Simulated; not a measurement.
## RbSbS3 (model cell, started as cubic perovskite with Sb in the octahedra), mode at Γ of 54.2i cm⁻¹, pattern of space group no. 25: energy from the parent against largest atomic shift, fitted and tested on a withheld row

System: RbSbS3 (model cell, started as cubic perovskite with Sb in the octahedra), mode at Γ of 54.2i cm⁻¹, pattern of space group no. 25, 2 Rb, 2 Sb and 6 S in the cell. Cell as run: a = 4.993, b = 4.993, c = 10.418 Å, angles 90.0, 90.0, 90.0°, 10 atoms. From the study “What RbSbS3 in P4_2/mmc, a phase reached by a soft mode distorts into”.

Method: DFT PBEsol, scalar-relativistic, plane waves, PAW; PAW set soft_1. Settings shared by all rows: cutoff 420 eV, Methfessel-Paxton occupations, smearing width 0.2 eV. Each path keeps the symmetry of its pattern, so a lower phase may lie along a pattern not tried. Spin-orbit coupling is left out, which can matter for the heavy elements here. The starting cell was built on a prototype and not taken from a measurement, so the phase need not exist.

The table, with one value held back:

| largest atomic shift (Å) | energy from the parent (meV/atom) |
| --- | --- |
| 0 | 0.000 |
| 0.04 | -0.046 |
| 0.08 | -0.178 |
| 0.14 | -0.511 |
| 0.22 | -1.094 |
| 0.32 | -1.745 |
| 0.45 | ? |
| 0.6 | 0.758 |

What energy from the parent should the row at largest atomic shift = 0.45 Å hold? Fit a suitable law to the other rows.

**Law.** Measured from the parent, where it is zero, the energy is expanded in even powers of the amplitude, as for a mode whose two signs are alike. In symbols, E = c2 u² + c4 u⁴ + c6 u⁶, with energy from the parent in meV/atom.

**Fit.** Least squares on 6 rows gives c2 = -28.1899, c4 = 118.789 and c6 = -96.2074.

| largest atomic shift (Å) | computed | fit | computed − fit |
| --- | --- | --- | --- |
| 0.04 | -0.046 | -0.0448 | -0.0012 |
| 0.08 | -0.178 | -0.1756 | -0.0024 |
| 0.14 | -0.511 | -0.5076 | -0.0034 |
| 0.22 | -1.094 | -1.0970 | 0.0030 |
| 0.32 | -1.745 | -1.7444 | -0.0006 |
| 0.6 | 0.758 | 0.7580 | 0.0000 |

The quadratic term is negative, so the parent is unstable along this mode; the fit's minimum lies at u = 0.379 Å, 1.88 meV/atom down.

**Prediction.** At largest atomic shift = 0.45 Å the law predicts -1.6362 meV/atom. The computed value is -1.739 meV/atom, 0.1028 below the prediction (6.3 % of it). The row lies between fitted rows, so this is an interpolation. The miss is 47 times the rms residual of the fit, 0.0022.

So the prediction fails: the law follows the fitted rows but not this one.

Wall times in the study that this comes from, which may hold more runs than are used here (PBEsol, RbSbS3, cutoff 420 eV), all on 8 threads of Arm Neoverse V2, shared host:

| run | atoms | k-mesh | q-mesh | runs | wall time |
| --- | --- | --- | --- | --- | --- |
| SCF | 5 | 4×4×4 | – | 1 | 0.51 s |
| cell relaxation | 5 | 4×4×4 | – | 1 | 1.7 s |
| cell relaxation | 5 | 8×8×8 | – | 2 | 3.2 to 4.2 s each |
| DFPT phonons | 5 | 8×8×8 | – | 1 | 23 s |
| DFPT phonons | 5 | 8×8×8 | 2×2×2 | 1 | 96 s |
| SCF | 10 | 8×8×4 | – | 17 | 4.4 to 12 s each |
| cell relaxation | 10 | 8×8×4 | – | 2 | 9.5 to 23 s each |
| DFPT phonons | 10 | 8×8×4 | – | 1 | 2.3 min |
| SCF | 10 | 8×6×6 | – | 25 | 4.5 to 11 s each |
| cell relaxation | 10 | 8×6×6 | – | 3 | 36 s to 1.8 min each |
| cell relaxation | 10 | 6×8×6 | – | 1 | 24 s |
| DFPT phonons | 10 | 6×8×6 | – | 1 | 4.2 min |
| cell relaxation | 10 | 6×6×8 | – | 2 | 21 to 26 s each |
| DFPT phonons | 10 | 6×6×8 | – | 2 | 5.2 to 5.4 min each |

[Hosts, paths, dates, database ids (printed as entryN), source tags and the programs' standing remarks are cut or masked in the printed files.]
